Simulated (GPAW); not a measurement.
# Work function of OH/Al(111) at several levels

Wanted: work functions and dipole of OH/Al(111), with the cost of each level.

Program: GPAW 26.7.0. Level of theory: GPAW, PAW setups; slab in vacuum, relaxation, in the first sound run; inputs show where later runs differ. Results are calculated unless marked as measured.

Report form: the programs' logs are mostly left out.

## 1. Starting point

The cell holds 6 atoms: 4 Al, 1 O and 1 H. Its edges and angles: a = 2.864 Å, b = 2.864 Å, c = 22.868 Å, α = 90.0°, β = 90.0°, γ = 60.0°. Vacuum lies along c.

Coordinates:

```
Al O H
1.0
     2.86378    0.00000    0.00000
     1.43189    2.48011    0.00000
     0.00000    0.00000   22.86839
Al O H
4 1 1
Direct
  0.00000 0.00000 0.30610
  0.33333 0.33333 0.40835
  0.66667 0.66667 0.51060
  0.00000 0.00000 0.61285
  0.66667 0.66667 0.65105
  0.66667 0.66667 0.69390
```

## 2. Relaxation

Forces are removed first; all later runs use this geometry. The lowest 2 atoms are held at bulk positions and keep their forces.

Input file run.py:

```python
import json
import numpy as np
from ase import Atoms
from ase.constraints import FixAtoms
from ase.optimize import BFGS
from gpaw import GPAW, PW

slab = Atoms(
    ['Al', 'Al', 'Al', 'Al', 'O', 'H'],
    positions=[
        [0.00000, 0.00000, 7.00000],
        [1.43189, 0.82670, 9.33827],
        [2.86378, 1.65341, 11.67654],
        [0.00000, 0.00000, 14.01481],
        [2.86378, 1.65341, 14.88839],
        [2.86378, 1.65341, 15.86839]],
    cell=[[2.86378, 0.0, 0.0], [1.43189, 2.48011, 0.0], [0.0, 0.0, 22.86839]],
    pbc=[True, True, False])

slab.calc = GPAW(mode=PW(500), xc='PBE', kpts={'size': (13, 13, 1), 'gamma': True},
                 occupations={'name': 'fermi-dirac', 'width': 0.1}, nbands='200%',
                 convergence={'density': 1e-05}, maxiter=200,
                 poissonsolver={'dipolelayer': 'xy'},
                 symmetry={'tolerance': 1e-3, 'extra_ids': [1, 1, 0, 0, 0, 0]}, txt='slab.txt')
result = {}
slab.set_constraint(FixAtoms([0, 1]))
path = []
opt = BFGS(slab, maxstep=0.2)
opt.attach(lambda: path.append((slab.get_potential_energy(), slab.positions.tolist(), slab.get_forces().tolist())))
result['relaxed'] = bool(opt.run(fmax=0.03, steps=40))
result['path'] = path
energy = slab.get_potential_energy()
fermi = slab.calc.get_fermi_level()
v = slab.calc.get_electrostatic_potential().mean((0, 1)) - fermi
n = slab.calc.get_pseudo_density().mean((0, 1))
L = slab.cell[2, 2]
z = np.arange(len(v)) * L / len(v)
low, high = slab.positions[:, 2].min(), slab.positions[:, 2].max()
below, above = np.interp([low - 4.8, high + 4.8], z, v)
slopes = [np.interp(x, z, np.gradient(v, z)) for x in (low - 4.8, high + 4.8)]
eps = np.array([[slab.calc.get_eigenvalues(k, s) for k in range(len(slab.calc.get_ibz_k_points()))]
                for s in range(slab.calc.get_number_of_spins())]) - fermi
top, bottom = eps[eps < 0].max(), eps[eps > 0].min()
dipole = slab.get_dipole_moment()[2]
print(f'energy {energy:.4f} eV, Fermi level {fermi:.4f} eV, dipole {dipole:.5f} e A')
print(f'potential 4.8 A off the faces, from the Fermi level: lower {below:.4f} eV, upper {above:.4f} eV')
print(f'slope of the potential there: lower {slopes[0]:.5f}, upper {slopes[1]:.5f} eV/A')
print(f'nearest levels on the mesh: {top:.4f} and {bottom:.4f} eV')
print('magnetic moment', round(slab.get_magnetic_moment(), 3))
result.update(energy=energy, fermi=fermi, dipole=dipole, below=below, above=above, slopes=slopes, edges=[top, bottom],
              z=z.tolist(), v=v.tolist(), n=n.tolist(), positions=slab.positions.tolist(),
              forces=slab.get_forces(apply_constraint=False).tolist(), moments=slab.get_magnetic_moments().tolist())
json.dump(result, open('result.json', 'w'))
```

Command:

```console
$ OMP_NUM_THREADS=1 OPENBLAS_NUM_THREADS=1 python run.py
```

The job ended after 8.2 min (1 thread of Arm Neoverse V1, shared host; peak memory 0.22 GiB).

Relaxation path:

```csv
step,energy less that of the first step (eV),largest force (eV/Å)
1,0.0000,4.3609
2,-0.3419,3.0920
3,-0.7050,0.6498
4,-0.7125,0.5700
5,-0.7442,0.1357
6,-0.7448,0.0646
7,-0.7451,0.0673
8,-0.7463,0.0970
9,-0.7481,0.1289
10,-0.7512,0.1764
11,-0.7554,0.1298
12,-0.7552,0.0611
13,-0.7631,0.0289
```

The atoms that moved most (Å):

```csv
atom,dx,dy,dz,length
H6,0.000,0.000,0.367,0.367
O5,0.000,0.000,0.350,0.350
Al3,0.000,0.000,0.015,0.015
Al4,0.000,0.000,-0.007,0.007
```

Final coordinates:

```xyz
6
Lattice="2.8638 0.0000 0.0000 1.4319 2.4801 0.0000 0.0000 0.0000 22.8684" Properties=species:S:1:pos:R:3
Al    0.0000    0.0000    7.0000
Al    1.4319    0.8267    9.3383
Al    2.8638    1.6534   11.6911
Al    0.0000    0.0000   14.0076
O     2.8638    1.6534   15.2386
H     2.8638    1.6534   16.2350
```

Numbers from this step:

```
dipole along the normal                    : 0.06374 e·Å
levels nearest the Fermi level on the mesh : -0.003013, 0.01512 eV from the Fermi level
upper work function                        : 2.496 eV
lower work function                        : 4.143 eV
```

The electrostatic potential energy of an electron (without an applied field's), less the Fermi level, planar mean oscillates, so the rows of the table below give means over windows of 1 Å about each position, cut where the curve ends. Its maxima inside the range that stand out by 2 % of the span (Å: eV): 0.5: 4.15, 8.2: -0.476, 10.5: -0.383, 12.9: -0.471, 14.8: -7.25, 15.9: -1.16. Its minima: 7.0: -15.8, 9.3: -15.9, 11.7: -15.9, 14.0: -17.1, 15.2: -13.3, 16.2: -2.28.

Table of electrostatic potential energy of an electron (without an applied field's), less the Fermi level, planar mean by z; means over each step:

z (Å), electrostatic potential energy of an electron (without an applied field's), less the Fermi level, planar mean (eV) and a bar from the least value:
```
        0        3.8 #############################
        1        4.1 ##############################
        2        4.1 ##############################
        3        4.1 ##############################
        4        4.1 ##############################
        5        3.7 #############################
        6       -0.8 ######################
        7      -12.6 ##
        8       -2.3 ###################
        9      -10.4 ######
       10       -5.8 #############
       11       -5.3 ##############
       12      -10.8 #####
       13       -2.4 ###################
       14      -13.8 
       15       -9.8 #######
       16       -2.3 ###################
       17        0.7 ########################
       18        2.1 ##########################
       19        2.4 ###########################
       20        2.5 ###########################
       21        2.5 ###########################
       22        2.5 ###########################
```

The pseudo valence density, planar mean by z:

```csv
z (Å),"pseudo valence density, planar mean (e/Å³)"
3,8.7e-5
4,0.00104
5,0.0129
6,0.106
7,0.148
8,0.178
9,0.186
10,0.194
11,0.193
12,0.182
13,0.193
14,0.142
15,0.870
16,0.251
17,0.0214
18,0.00416
19,0.00117
20,2.9e-4
21,6.4e-5
```

The relaxation lowered the energy of the cell by 0.763 eV (energies extrapolated to zero smearing; the optimiser's log prints free energies). The largest force left on a free atom is 0.029 eV/Å.

## 3. The slab's potential

The work function is the vacuum plateau of the electrostatic potential less the Fermi level; a dipole layer lets the two faces have plateaus of their own.

This step: GPAW, PAW setups; slab in vacuum (GPAW 26.7.0).

Changes to run.py since step 2:

```diff
@@ -3,4 +3,2 @@
 from ase import Atoms
-from ase.constraints import FixAtoms
-from ase.optimize import BFGS
 from gpaw import GPAW, PW
@@ -12,6 +10,6 @@
         [1.43189, 0.82670, 9.33827],
-        [2.86378, 1.65341, 11.67654],
-        [0.00000, 0.00000, 14.01481],
-        [2.86378, 1.65341, 14.88839],
-        [2.86378, 1.65341, 15.86839]],
+        [2.86378, 1.65341, 11.69108],
+        [-0.00000, 0.00000, 14.00762],
+        [2.86378, 1.65341, 15.23855],
+        [2.86378, 1.65341, 16.23496]],
     cell=[[2.86378, 0.0, 0.0], [1.43189, 2.48011, 0.0], [0.0, 0.0, 22.86839]],
@@ -23,10 +21,4 @@
                  poissonsolver={'dipolelayer': 'xy'},
-                 symmetry={'tolerance': 1e-3, 'extra_ids': [1, 1, 0, 0, 0, 0]}, txt='slab.txt')
+                 symmetry={'tolerance': 1e-3}, txt='slab.txt')
 result = {}
-slab.set_constraint(FixAtoms([0, 1]))
-path = []
-opt = BFGS(slab, maxstep=0.2)
-opt.attach(lambda: path.append((slab.get_potential_energy(), slab.positions.tolist(), slab.get_forces().tolist())))
-result['relaxed'] = bool(opt.run(fmax=0.03, steps=40))
-result['path'] = path
 energy = slab.get_potential_energy()
```

The job ended after 48 s (1 thread; peak memory 0.21 GiB).

This step gave:

```
levels nearest the Fermi level on the mesh : -0.003012, 0.01512 eV from the Fermi level
upper work function                        : 2.495 eV
```

The electrostatic potential energy of an electron (without an applied field's), less the Fermi level, planar mean oscillates, so the rows of the table below give means over windows of 1 Å about each position, cut where the curve ends. Its maxima inside the range that stand out by 2 % of the span (Å: eV): 0.5: 4.15, 8.2: -0.476, 10.5: -0.383, 12.9: -0.471, 14.8: -7.25, 15.9: -1.16. Its minima: 7.0: -15.8, 9.3: -15.9, 11.7: -15.9, 14.0: -17.1, 15.2: -13.3, 16.2: -2.28.

The electrostatic potential energy of an electron (without an applied field's), less the Fermi level, planar mean by z; means over each step:

z (Å), electrostatic potential energy of an electron (without an applied field's), less the Fermi level, planar mean (eV) and a bar from the least value:
```
        0        3.8 #############################
        1        4.1 ##############################
        2        4.1 ##############################
        3        4.1 ##############################
        4        4.1 ##############################
        5        3.7 #############################
        6       -0.8 ######################
        7      -12.6 ##
        8       -2.3 ###################
        9      -10.4 ######
       10       -5.8 #############
       11       -5.3 ##############
       12      -10.7 #####
       13       -2.4 ###################
       14      -13.8 
       15       -9.8 #######
       16       -2.3 ###################
       17        0.7 ########################
       18        2.1 ##########################
       19        2.4 ###########################
       20        2.5 ###########################
       21        2.5 ###########################
       22        2.5 ###########################
```

Pseudo valence density, planar mean against z:

```csv
z (Å),"pseudo valence density, planar mean (e/Å³)"
3,8.7e-5
4,0.00104
5,0.0129
6,0.106
7,0.148
8,0.178
9,0.186
10,0.194
11,0.193
12,0.182
13,0.193
14,0.142
15,0.870
16,0.251
17,0.0214
18,0.00416
19,0.00117
20,2.9e-4
21,6.4e-5
```

Force by atom:

```csv
atom,x (eV/Å),y (eV/Å),z (eV/Å),size
Al1,0.0000,0.0000,-0.0665,0.0665
Al2,0.0000,0.0000,0.0983,0.0983
Al3,0.0000,0.0000,-0.0030,0.0030
Al4,0.0000,0.0000,0.0048,0.0048
O5,0.0000,0.0000,-0.0289,0.0289
H6,0.0000,0.0000,-0.0198,0.0198
```

The potential is flat to 0.006 eV/Å where it is read, so the vacuum is wide enough.

## 4. Self-consistent run: xc = "LDA"

The same geometry under LDA, to see how far the functional moves the levels against the vacuum.

Changes to run.py since step 3:

```diff
@@ -17,3 +17,3 @@
 
-slab.calc = GPAW(mode=PW(500), xc='PBE', kpts={'size': (13, 13, 1), 'gamma': True},
+slab.calc = GPAW(mode=PW(500), xc='LDA', kpts={'size': (13, 13, 1), 'gamma': True},
                  occupations={'name': 'fermi-dirac', 'width': 0.1}, nbands='200%',
```

The job ended after 42 s (1 thread; peak memory 0.21 GiB).

Numbers from this step:

* dipole along the normal: 0.06067 e·Å
* levels nearest the Fermi level on the mesh: -0.1250, 0.004971 eV from the Fermi level
* upper work function: 2.741 eV
* lower work function: 4.310 eV

The electrostatic potential energy of an electron (without an applied field's), less the Fermi level, planar mean oscillates, so the rows of the table below give means over windows of 1 Å about each position, cut where the curve ends. Its maxima inside the range that stand out by 2 % of the span (Å: eV): 0.5: 4.31, 8.2: -0.309, 10.5: -0.221, 12.9: -0.300, 14.8: -6.95, 15.9: -0.905. Its minima: 7.0: -15.6, 9.3: -15.7, 11.7: -15.7, 14.0: -16.8, 15.2: -13.0, 16.2: -2.05.

The electrostatic potential energy of an electron (without an applied field's), less the Fermi level, planar mean by z; means over each step:

```csv
z (Å),"electrostatic potential energy of an electron (without an applied field's), less the Fermi level, planar mean (eV)"
0,4.02
1,4.31
2,4.31
3,4.31
4,4.27
5,3.82
6,-0.696
7,-12.4
8,-2.15
9,-10.2
10,-5.56
11,-5.14
12,-10.5
13,-2.16
14,-13.5
15,-9.48
16,-2.09
17,0.974
18,2.33
19,2.65
20,2.73
21,2.74
22,2.75
```

The pseudo valence density, planar mean by z:

z (Å), pseudo valence density, planar mean (e/Å³) and a bar:
```
        3       0.00 
        4       0.00 
        5       0.01 
        6       0.10 ####
        7       0.15 #####
        8       0.18 ######
        9       0.19 ######
       10       0.19 #######
       11       0.19 #######
       12       0.18 ######
       13       0.19 #######
       14       0.14 #####
       15       0.87 ##############################
       16       0.25 #########
       17       0.02 #
       18       0.00 
       19       0.00 
       20       0.00 
       21       0.00
```

Force by atom:

```csv
atom,x (eV/Å),y (eV/Å),z (eV/Å),size
Al1,0.000,0.000,0.078,0.078
Al2,0.000,0.000,0.092,0.092
Al3,0.000,0.000,0.012,0.012
Al4,0.000,0.000,0.360,0.360
O5,0.000,0.000,-0.658,0.658
H6,0.000,0.000,0.109,0.109
```

The upper face's work function is 2.741 eV, against 2.495 eV in the first plane-wave PBE run at this geometry.

## 5. Self-consistent run: xc = "vdW-DF2"

The same geometry under vdW-DF2, to see how far the functional moves the levels against the vacuum (the van der Waals functionals take revPBE setups).

Changes to run.py since step 4:

```diff
@@ -17,3 +17,3 @@
 
-slab.calc = GPAW(mode=PW(500), xc='LDA', kpts={'size': (13, 13, 1), 'gamma': True},
+slab.calc = GPAW(mode=PW(500), xc='vdW-DF2', kpts={'size': (13, 13, 1), 'gamma': True},
                  occupations={'name': 'fermi-dirac', 'width': 0.1}, nbands='200%',
```

The job ended after 1.7 min (1 thread; peak memory 0.35 GiB).

Numbers from this step:

| Property | Result |
| --- | --- |
| dipole along the normal | 0.04283 e·Å |
| levels nearest the Fermi level on the mesh | -0.001512, 0.01686 eV from the Fermi level |
| upper work function | 3.189 eV |
| lower work function | 4.307 eV |

The upper face's work function is 3.189 eV, against 2.495 eV in the first plane-wave PBE run at this geometry.

## 6. Self-consistent run: xc = "revPBE"

The same geometry under revPBE, to see how far the functional moves the levels against the vacuum.

Changes to run.py since step 5:

```diff
@@ -17,3 +17,3 @@
 
-slab.calc = GPAW(mode=PW(500), xc='vdW-DF2', kpts={'size': (13, 13, 1), 'gamma': True},
+slab.calc = GPAW(mode=PW(500), xc='revPBE', kpts={'size': (13, 13, 1), 'gamma': True},
                  occupations={'name': 'fermi-dirac', 'width': 0.1}, nbands='200%',
```

It took 48 s on 1 thread; peak memory 0.21 GiB.

This step gave:

```
dipole along the normal                    : 0.06598 e·Å
levels nearest the Fermi level on the mesh : -0.01343, 0.01263 eV from the Fermi level
upper work function                        : 2.364 eV
lower work function                        : 4.070 eV
```

Electrostatic potential energy of an electron (without an applied field's), less the Fermi level, planar mean against z:

```csv
z (Å),"electrostatic potential energy of an electron (without an applied field's), less the Fermi level, planar mean (eV)"
0.0,3.22
0.5,4.07
1.0,4.07
1.5,4.07
2.0,4.07
2.5,4.07
3.0,4.07
3.5,4.06
4.0,4.04
4.5,3.96
5.0,3.70
5.5,2.80
6.0,-0.0847
6.5,-7.74
7.0,-15.9
7.5,-7.82
8.0,-1.00
8.5,-2.31
9.0,-11.4
9.5,-14.7
10.0,-4.70
10.5,-0.452
11.0,-4.24
11.5,-14.2
12.0,-12.0
12.5,-2.64
13.0,-0.945
13.5,-7.96
14.0,-17.2
14.5,-10.2
15.0,-10.0
15.5,-7.29
16.0,-1.48
16.5,-1.19
17.0,0.713
17.5,1.51
18.0,1.92
18.5,2.14
19.0,2.26
19.5,2.32
20.0,2.34
20.5,2.36
21.0,2.36
21.5,2.37
22.0,2.37
22.5,2.45
```

The upper face's work function is 2.364 eV, against 2.495 eV in the first plane-wave PBE run at this geometry.

## 7. Self-consistent run: xc = "RPBE"

The same geometry under RPBE, to see how far the functional moves the levels against the vacuum.

Changes to run.py since step 6:

```diff
@@ -17,3 +17,3 @@
 
-slab.calc = GPAW(mode=PW(500), xc='revPBE', kpts={'size': (13, 13, 1), 'gamma': True},
+slab.calc = GPAW(mode=PW(500), xc='RPBE', kpts={'size': (13, 13, 1), 'gamma': True},
                  occupations={'name': 'fermi-dirac', 'width': 0.1}, nbands='200%',
```

It took 51 s on 1 thread; peak memory 0.21 GiB.

Numbers from this step:

```
dipole along the normal                    : 0.06660 e·Å
levels nearest the Fermi level on the mesh : -0.01594, 0.01038 eV from the Fermi level
upper work function                        : 2.347 eV
lower work function                        : 4.069 eV
```

The upper face's work function is 2.347 eV, against 2.495 eV in the first plane-wave PBE run at this geometry.

## 8. OptPBE vdW: xc = "optPBE-vdW"

The same geometry under optPBE-vdW, to see how far the functional moves the levels against the vacuum (the van der Waals functionals take revPBE setups).

Changes to run.py since step 7:

```diff
@@ -17,3 +17,3 @@
 
-slab.calc = GPAW(mode=PW(500), xc='RPBE', kpts={'size': (13, 13, 1), 'gamma': True},
+slab.calc = GPAW(mode=PW(500), xc='optPBE-vdW', kpts={'size': (13, 13, 1), 'gamma': True},
                  occupations={'name': 'fermi-dirac', 'width': 0.1}, nbands='200%',
```

Run time: 62 s. Hardware: 1 thread; peak memory 0.35 GiB.

Numbers from this step:

```yaml
dipole_along_the_normal: 0.05771 e·Å
levels_nearest_the_fermi_level_on_the_mesh: -0.002931, 0.01581 eV from the Fermi level
upper_work_function: 2.775 eV
lower_work_function: 4.271 eV
```

Electrostatic potential energy of an electron (without an applied field's), less the Fermi level, planar mean against z:

z (Å), electrostatic potential energy of an electron (without an applied field's), less the Fermi level, planar mean (eV) and a bar from the least value:
```
      0.0        3.5 #############################
      0.5        4.3 ##############################
      1.0        4.3 ##############################
      1.5        4.3 ##############################
      2.0        4.3 ##############################
      2.5        4.3 ##############################
      3.0        4.3 ##############################
      3.5        4.3 ##############################
      4.0        4.2 ##############################
      4.5        4.1 ##############################
      5.0        3.8 #############################
      5.5        2.9 ############################
      6.0        0.0 ########################
      6.5       -7.7 #############
      7.0      -15.8 ##
      7.5       -7.8 #############
      8.0       -1.0 #######################
      8.5       -2.3 #####################
      9.0      -11.3 ########
      9.5      -14.6 ####
     10.0       -4.7 #################
     10.5       -0.4 #######################
     11.0       -4.2 ##################
     11.5      -14.2 ####
     12.0      -12.0 #######
     12.5       -2.6 ####################
     13.0       -0.9 #######################
     13.5       -7.9 #############
     14.0      -17.1 
     14.5      -10.1 ##########
     15.0       -9.8 ##########
     15.5       -7.1 ##############
     16.0       -1.2 ######################
     16.5       -0.8 #######################
     17.0        1.1 ##########################
     17.5        1.9 ###########################
     18.0        2.3 ###########################
     18.5        2.6 ############################
     19.0        2.7 ############################
     19.5        2.7 ############################
     20.0        2.8 ############################
     20.5        2.8 ############################
     21.0        2.8 ############################
     21.5        2.8 ############################
     22.0        2.8 ############################
     22.5        2.9 ############################
```

The upper face's work function is 2.775 eV, against 2.495 eV in the first plane-wave PBE run at this geometry.

(Continued in part 2 of 2.)

[Logs are printed without paths, hosts, clocks, repeated set-up lines and the standing remarks that a program may print on its own settings, such as how far it seeks lower states.]

[Hosts, paths, dates, database ids (printed as entryN), source tags and the programs' standing remarks are cut or masked in the printed files.]
